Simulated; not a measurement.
**Barriers and T(E) in SiC/TaN**

Is SiC/TaN a contact for electrons or for holes? The semiconductor is SiC zinc blende(111), undoped, with its far face capped by hydrogen, and the metal is TaN rock salt(111), with SiC wurtzite(0001) between them (whole bilayers). After relaxation the nearest pair at the metal is N–Si at 1.77 Å, along the normal. The common net has a side of 3.097 Å, which strains the semiconductor by +0.0 %, the layer between by +0.2 % and the metal by -0.9 %, against typed lattice constants near PBE's. The first steps treat the bulk crystals alone.

Main program and level: unnamed code; PBE DFT, plane waves, PAW files, in the first sound run; inputs show where later runs differ.

### Step 1. Starting point

The structure is cubic, space group F-43m (No. 216). Conventional cell: a = 4.380 Å, b = 4.380 Å, c = 4.380 Å, α = 90.00°, β = 90.00°, γ = 90.00°. Si has 4 C at 1.90 Å nearest. C has 4 Si at 1.90 Å nearest. Farther neighbours are not listed.

Coordinates:

```cif
data_structure
_symmetry_space_group_name_H-M 'P 1'
_symmetry_Int_Tables_number 1
_cell_length_a 3.0970
_cell_length_b 3.0970
_cell_length_c 7.5866
_cell_angle_alpha 90.000
_cell_angle_beta 90.000
_cell_angle_gamma 120.000
_cell_volume 63.02
loop_
_atom_site_label
_atom_site_type_symbol
_atom_site_fract_x
_atom_site_fract_y
_atom_site_fract_z
_atom_site_occupancy
Si1 Si 0.00000 0.00000 0.00000 1
C2 C 0.00000 0.00000 0.25000 1
Si3 Si 0.33333 0.66667 0.33333 1
C4 C 0.33333 0.66667 0.58333 1
Si5 Si 0.66667 0.33333 0.66667 1
C6 C 0.66667 0.33333 0.91667 1
```

### Step 2. Layer spacing of the electrode, electrode SiC zinc blende(111)

The electrode is held to the junction's net and relaxed along the normal; its spacing is used for the ideal lead layers.

Input file input.yaml:

```yaml
crystal:
  lattice:
    - [3.097, 0.0, 0.0]
    - [-1.5485, 2.6820806755, 0.0]
    - [0.0, 0.0, 7.5866014998]
  atoms:
    - { symbol: Si, position: [0.0, 0.0, 0.0] }
    - { symbol: C, position: [0.0, 0.0, 0.25] }
    - { symbol: Si, position: [0.3333333333, 0.6666666667, 0.3333333333] }
    - { symbol: C, position: [0.3333333333, 0.6666666667, 0.5833333333] }
    - { symbol: Si, position: [0.6666666667, 0.3333333333, 0.6666666667] }
    - { symbol: C, position: [0.6666666667, 0.3333333333, 0.9166666667] }
kpoints:
  mp_grid: { grid: [12, 12, 4] }
scf:
  occupations: { method: fermi_dirac, width: 0.1 }
  max_iter: 150
hamiltonian:
  xc: pbe
relax:
  f_tol: 0.01
  max_steps: 40
  cell: { fix: [a, b, angles] }
```

Run with:

```
$ dft run input.yaml --threads 4 --pin off --max-ram 10240MiB --backend cpu --events-out ev --progress --plain --runs-dir out
```

Numbers of over 12 decimals in the logs are rounded to 6 here.

What it wrote:

```text
Engine: dft, aarch64-unknown-linux-gnu
Pseudopotentials: kind: paw
Pseudopotential: Si, paw, valence charge 4, recommended cutoff 420 eV (normal), Si.paw
Pseudopotential: C, paw, valence charge 4, recommended cutoff 420 eV (normal), C.paw
Functional definition: PBE
  parameter kappa = 0.804
  parameter beta = 0.066725
  exchange = pbe_x(kappa = kappa, mu = beta*pi^2/3)
  correlation = pbe_c(beta = beta)
Crystal: 6 atoms, lattice volume = 63.017 Å³
Basis set: ecut = 420 eV, 1225 PW (Γ), exchange–correlation on 48×48×108 points (8 copies of the dense FFT grid, shifted against one another)
Bands: 18, of which v1, the nominal top of the filled ones, is band 12 counted from 1 (11 counted from 0)
Symmetry: 18 space group operations
Space group: R3m (ITA 160), of the structure as read, at distance tolerance 4.0e-5 Å
k-points: 69 of 576 (time reversal used)
Non-local potential: Si, projectors of the file, l = 0: 2, l = 1: 2, l = 2: 2
Non-local potential: C, projectors of the file, l = 0: 2, l = 1: 2, l = 2: 1
PAW form: soft (Blöchl's): semilocal exchange-correlation on the pseudo side does not see the compensation charge
PAW one-centre angular grid: Si, 110 points (default); XC on 64 Gauss nodes
PAW one-centre angular grid: C, 110 points (default); XC on 64 Gauss nodes
Initial density: superposition of atomic densities (neutral atoms: chi_scale 0, normalization atom), corrected by the library's trained network
Initial wavefunctions: pseudopotential atomic-orbital guess
Functional: x = pbe(κ = 0.804, μ = 0.219515), c = pbe(β = 0.066725)
SCF iter   1: F=—  HF=-2661.480583 eV  |F-HF|=—  |Δ(HF+E_count)|=         —  Δρ=2.38e-3  dr2=3.80e-3  ethr=1.77e-3  ⟨swp⟩=5.7  Hψ=7146  notcnv=0
preconditioner: auto → none  [insulator: Δε(μ)=1.348 eV  Ē_g=11.854 eV  σ=0.100 eV  W_gap=1.00  n_scr=4 (ndim 8)  ℏωp=22.9 eV  f_vac=0.000  D(μ)=0.00/eV (n_scr^D=0)  ε∞_Penn≈4.7]
SCF iter   2: F=—  HF=-2661.480514 eV  |F-HF|=—  |Δ(HF+E_count)|=   6.86e-5  Δρ=5.54e-4  dr2=5.85e-5  ethr=1.58e-5  ⟨swp⟩=2.3  Hψ=2590  notcnv=0
SCF iter   3: F=—  HF=-2661.480679 eV  |F-HF|=—  |Δ(HF+E_count)|=   1.65e-4  Δρ=2.58e-4  dr2=1.20e-5  ethr=2.44e-7  ⟨swp⟩=2.8  Hψ=1980  notcnv=0
iter 4 did not close the SCF: its close was put off for the readings that it lacked (scf_convergence_deferred on its scf_iter line)
SCF iter   4: F=-2661.480725 eV  HF=-2661.480725 eV  |F-HF|=1.88e-7  |Δ(HF+E_count)|=   4.61e-5  Δρ=1.36e-5  dr2=5.17e-8  ethr=5.01e-8  ⟨swp⟩=2.0  Hψ=1946  notcnv=0
iter 5 did not close the SCF: its close was put off for the readings that it lacked (scf_convergence_deferred on its scf_iter line)
SCF iter   5: F=-2661.480725 eV  HF=-2661.480725 eV  |F-HF|=7.41e-10  |Δ(HF+E_count)|=   2.12e-7  Δρ=1.49e-6  dr2=9.24e-10  ethr=2.16e-10  ⟨swp⟩=2.0  Hψ=1968  notcnv=0
SCF iter   6: F=-2661.480725 eV  HF=-2661.480725 eV  |F-HF|=3.09e-11  |Δ(HF+E_count)|=  8.72e-10  Δρ=2.40e-7  dr2=2.16e-11  ethr=3.85e-12  ⟨swp⟩=1.4  Hψ=3467  notcnv=0
SCF 1 converged in 6 iterations: F = -2661.480725 eV  dr2 = 2.16e-11
  greatest PAW one-centre occupation: 0.643 electrons in one spin orbital (limit 2), on the C atom at site 5 (counted from 0), in its partial waves of l = 0
relax step   1: F+E_penalty+E_count = -2661.48072521 eV  Δ(F+E_penalty+E_count) = +0.000e0 eV  max|allowed force component| = 6.019e-4 eV/Å  Δτ_max = 0.0000 Å  P = -0.028 GPa  Ω = 63.017 Å³  fix = [a, b, alpha, beta, gamma]  reactions: a -0.015, b -0.015 GPa  (6 SCF iters, dr2 threshold 1.00e-7 eV, accepted)
Crystal: 6 atoms, lattice volume = 63.013 Å³
Initial density: handed on by an earlier stage of this run
Initial wavefunctions: those handed on with the density
iter 1 solved again at ethr=1.37e-9 eV; its pass at ethr=3.10e-3 eV (dr2=3.29e-7 eV) is discarded
SCF iter   1: F=—  HF=-2661.480711 eV  |F-HF|=—  |Δ(HF+E_count)|=         —  Δρ=2.20e-5  dr2=3.34e-7  ethr=1.37e-9  ⟨swp⟩=2.7  Hψ=6870  notcnv=0
preconditioner: auto → none  [insulator: Δε(μ)=1.373 eV  Ē_g=11.864 eV  σ=0.100 eV  W_gap=1.00  n_scr=4 (ndim 8)  ℏωp=22.9 eV  f_vac=0.000  D(μ)=0.00/eV (n_scr^D=0)  ε∞_Penn≈4.7]
SCF iter   2: F=—  HF=-2661.480735 eV  |F-HF|=—  |Δ(HF+E_count)|=   2.39e-5  Δρ=5.92e-6  dr2=1.72e-8  ethr=1.37e-9  ⟨swp⟩=2.0  Hψ=2070  notcnv=0
iter 3 did not close the SCF: its close was put off for the readings that it lacked (scf_convergence_deferred on its scf_iter line)
SCF iter   3: F=-2661.480735 eV  HF=-2661.480735 eV  |F-HF|=8.64e-11  |Δ(HF+E_count)|=   4.45e-9  Δρ=1.91e-6  dr2=1.30e-9  ethr=7.19e-11  ⟨swp⟩=2.1  Hψ=2054  notcnv=0
iter 4 did not close the SCF: its close was put off for the readings that it lacked (scf_convergence_deferred on its scf_iter line)
SCF iter   4: F=-2661.480735 eV  HF=-2661.480735 eV  |F-HF|=1.64e-11  |Δ(HF+E_count)|=  2.50e-11  Δρ=3.09e-7  dr2=2.37e-11  ethr=5.40e-12  ⟨swp⟩=2.0  Hψ=2072  notcnv=0
iter 5 did not close the SCF: its close was put off for the readings that it lacked (scf_convergence_deferred on its scf_iter line)
SCF iter   5: F=-2661.480735 eV  HF=-2661.480735 eV  |F-HF|=9.09e-13  |Δ(HF+E_count)|=  1.86e-11  Δρ=2.91e-8  dr2=3.26e-13  ethr=1.00e-12  ⟨swp⟩=1.0  Hψ=1242  notcnv=0
iter 6 did not close the SCF: its close was put off for the readings that it lacked (scf_convergence_deferred on its scf_iter line)
SCF iter   6: F=-2661.480735 eV  HF=-2661.480735 eV  |F-HF|=4.55e-13  |Δ(HF+E_count)|=  4.55e-13  Δρ=5.73e-9  dr2=1.10e-14  ethr=1.00e-12  ⟨swp⟩=1.0  Hψ=1242  notcnv=0
SCF iter   7: F=-2661.480735 eV  HF=-2661.480735 eV  |F-HF|=0.00e0  |Δ(HF+E_count)|=  1.36e-12  Δρ=1.24e-9  dr2=7.56e-16  ethr=1.00e-12  ⟨swp⟩=1.0  Hψ=2760  notcnv=0
SCF 2 converged in 7 iterations: F = -2661.480735 eV  dr2 = 7.56e-16
relax step   2: F+E_penalty+E_count = -2661.48073472 eV  Δ(F+E_penalty+E_count) = -9.504e-6 eV  max|allowed force component| = 1.022e-3 eV/Å  Δτ_max = 0.0000 Å  P = -0.011 GPa  Ω = 63.013 Å³  energy of the carried Pulay correction = +8.637e-6 eV  fix = [a, b, alpha, beta, gamma]  reactions: a -0.010, b -0.010 GPa  (7 SCF iters, dr2 threshold 7.10e-9 eV, accepted)
Initial wavefunctions: pseudopotential atomic-orbital guess (no wavefunctions were taken with the density)
iter 1 solved again at ethr=7.88e-8 eV; its pass at ethr=3.10e-3 eV (dr2=1.89e-5 eV) is discarded
SCF iter   1: F=—  HF=-2661.480711 eV  |F-HF|=—  |Δ(HF+E_count)|=         —  Δρ=4.10e-6  dr2=4.73e-9  ethr=7.88e-8  ⟨swp⟩=3.0  Hψ=10492  notcnv=0
eigensolver tolerance schedule: the retry pair's looser diagonalisation over-reported the residual by 3996.91 of it (diagonalisation noise at 0.11 of the residual, at the tolerance the schedule requests for it); recorded, not acted on — ethr = c·dr2/N_el stays at c = 1.0e-1
SCF iter   2: F=—  HF=-2661.480735 eV  |F-HF|=—  |Δ(HF+E_count)|=   2.40e-5  Δρ=2.24e-6  dr2=1.79e-9  ethr=1.97e-11  ⟨swp⟩=3.0  Hψ=2815  notcnv=0
SCF iter   3: F=—  HF=-2661.480735 eV  |F-HF|=—  |Δ(HF+E_count)|=  2.13e-10  Δρ=1.44e-6  dr2=6.54e-10  ethr=7.44e-12  ⟨swp⟩=1.0  Hψ=1242  notcnv=0
SCF iter   4: F=—  HF=-2661.480735 eV  |F-HF|=—  |Δ(HF+E_count)|=  4.27e-11  Δρ=9.20e-7  dr2=2.44e-10  ethr=2.73e-12  ⟨swp⟩=1.0  Hψ=1242  notcnv=0
SCF iter   5: F=—  HF=-2661.480735 eV  |F-HF|=—  |Δ(HF+E_count)|=  1.82e-12  Δρ=7.00e-7  dr2=1.37e-10  ethr=1.02e-12  ⟨swp⟩=1.0  Hψ=1242  notcnv=0
SCF iter   6: F=—  HF=-2661.480735 eV  |F-HF|=—  |Δ(HF+E_count)|=  9.09e-13  Δρ=5.39e-7  dr2=8.16e-11  ethr=1.00e-12  ⟨swp⟩=1.0  Hψ=1242  notcnv=0
iter 7 did not close the SCF: its close was put off for the readings that it lacked (scf_convergence_deferred on its scf_iter line)
SCF iter   7: F=-2661.480735 eV  HF=-2661.480735 eV  |F-HF|=1.82e-12  |Δ(HF+E_count)|=  9.09e-13  Δρ=2.86e-7  dr2=2.31e-11  ethr=1.00e-12  ⟨swp⟩=1.0  Hψ=1242  notcnv=0
iter 8 did not close the SCF: its close was put off for the readings that it lacked (scf_convergence_deferred on its scf_iter line)
SCF iter   8: F=-2661.480735 eV  HF=-2661.480735 eV  |F-HF|=4.55e-13  |Δ(HF+E_count)|=  9.09e-13  Δρ=1.04e-7  dr2=3.04e-12  ethr=1.00e-12  ⟨swp⟩=1.0  Hψ=1242  notcnv=0
iter 9 did not close the SCF: its close was put off for the readings that it lacked (scf_convergence_deferred on its scf_iter line)
SCF iter   9: F=-2661.480735 eV  HF=-2661.480735 eV  |F-HF|=4.55e-13  |Δ(HF+E_count)|=  9.09e-13  Δρ=3.64e-8  dr2=3.63e-13  ethr=1.00e-12  ⟨swp⟩=1.0  Hψ=1242  notcnv=0
iter 10 did not close the SCF: its close was put off for the readings that it lacked (scf_convergence_deferred on its scf_iter line)
SCF iter  10: F=-2661.480735 eV  HF=-2661.480735 eV  |F-HF|=1.36e-12  |Δ(HF+E_count)|=  4.55e-13  Δρ=3.81e-10  dr2=8.67e-17  ethr=1.00e-12  ⟨swp⟩=1.0  Hψ=1242  notcnv=0
SCF iter  11: F=-2661.480735 eV  HF=-2661.480735 eV  |F-HF|=9.09e-13  |Δ(HF+E_count)|=  9.09e-13  Δρ=4.02e-10  dr2=8.26e-17  ethr=1.00e-12  ⟨swp⟩=1.0  Hψ=2766  notcnv=0
SCF 3 converged in 11 iterations: F = -2661.480735 eV  dr2 = 8.26e-17
relax step   3: F+E_penalty+E_count = -2661.48073472 eV  Δ(F+E_penalty+E_count) = +2.274e-12 eV  max|allowed force component| = 1.022e-3 eV/Å  Δτ_max = 0.0000 Å  P = -0.012 GPa  Ω = 63.013 Å³  fix = [a, b, alpha, beta, gamma]  reactions: a -0.011, b -0.011 GPa  stress off target by 1.37e-2 GPa on what of the cell is left free  SCF on the basis re-selected at this cell (its energy is not comparable with the rows above)  (11 SCF iters)
basis re-selected at this cell: Δ(F+E_penalty+E_count) = +2.274e-12 eV, ΔP = -0.000 GPa vs the last step (what re-selecting the basis moved, of the pressure what is left beyond the Pulay correction that the steps carried, after the strain that the cell walked since its last selection, with what the two solves' SCF thresholds leave and, on support functions, any second-order correction that the steps lacked; it is no  [...]
SCF converged after 11 iterations
Free energy (F): -2661.480735 eV
Harris-Foulkes:  -2661.480735 eV  (|F-HF|=9.09e-13)
Internal energy: -2661.480680 eV  (E = F + TS)
E sigma→0 (E₀):  -2661.480708 eV
Entropy (-TS):   -0.000054 eV (-0.009 meV/atom)
Fermi energy:    10.071551 eV
--- Per-component energies (eV) ---
  E_band       = 82.509951
  E_kinetic    = 404.742827
  E_local      = -315.956988  (includes V_loc(G=0)·N_el)
  E_nonlocal   = 154.990211
  E_hartree    = 96.611039
  E_xc         = -315.708293
  E_vxc        = -327.066085  (∫ρ·V_xc dr)
  E_paw        = -1836.062422  (= ΣΔE_a)
  E_vpaw       = -27.422126  (= ΣTr[D̂ρ^β])
  E_aug_tail   = 0.000034  (compensation charges beyond the density's cutoff)
  E_ewald      = -850.097088
  E_smearing   = -0.000054  (= −TS)
  E_closure    = 0.000000  (closes the sum)
  Σ components = -2661.480735   (vs F -2661.480735, Δ=0.00e0)
--- Forces (eV/Å), atoms counted from 1 ---
  atom   1  Si    -0.00000000     0.00000000     0.00102225
  atom   2  C      0.00000000    -0.00000000    -0.00102214
  atom   3  Si    -0.00000000     0.00000000     0.00102225
  atom   4  C      0.00000000    -0.00000000    -0.00102214
  atom   5  Si    -0.00000000     0.00000000     0.00102225
  atom   6  C      0.00000000    -0.00000000    -0.00102214
  max |Σ_I F_I| component: 3.54e-7 eV/Å
--- Stress (GPa, compression-positive) ---
       -0.010601       0.000000      -0.000000
        0.000000      -0.010601      -0.000000
       -0.000000      -0.000000      -0.013740
  P = ⅓ Tr σ = -0.0116 GPa (-0.116 kbar)
--- Relaxed structure (2 steps of the walk, 2 accepted, 1 SCFs on fresh bases) ---
  F+E_penalty+E_count = -2661.48073472 eV   max|allowed force component| = 1.022e-3 eV/Å   (the final SCF, on the basis selected at the relaxed cell)
  cell:  # Å, volume = 63.0125 Å³
    - [3.097000, 0, 0]
    - [-1.548500, 2.682081, 0]
    - [0, 0, 7.586017]
  atoms:
    - { symbol: Si, position: [0, 0, -3.873759538431512e-6] }
    - { symbol: C, position: [0, 0, 0.250004] }
    - { symbol: Si, position: [0.333333, 0.666667, 0.333329] }
    - { symbol: C, position: [0.333333, 0.666667, 0.583337] }
    - { symbol: Si, position: [0.666667, 0.333333, 0.666663] }
    - { symbol: C, position: [0.666667, 0.333333, 0.916671] }
```

Wall time 5.5 s (4 threads of Arm Neoverse V2, shared host); peak memory 0.42 GiB; 21 s of CPU time.

Little changed from the start: no atom moved by 0.005 Å and no cell edge by 0.1 %.

This step gave:

```yaml
free_energy: -2661.4807 eV
fermi_energy: 10.07 eV
pressure: -0.01165 GPa
```

(Part 1 of 5 ends here.)

[Logs are printed without paths, hosts, clocks, repeated set-up lines and the standing remarks that a program may print on its own settings, such as how far it seeks lower states.]

[Hosts, paths, dates, database ids (printed as entryN), source tags and the programs' standing remarks are cut or masked in the printed files.]
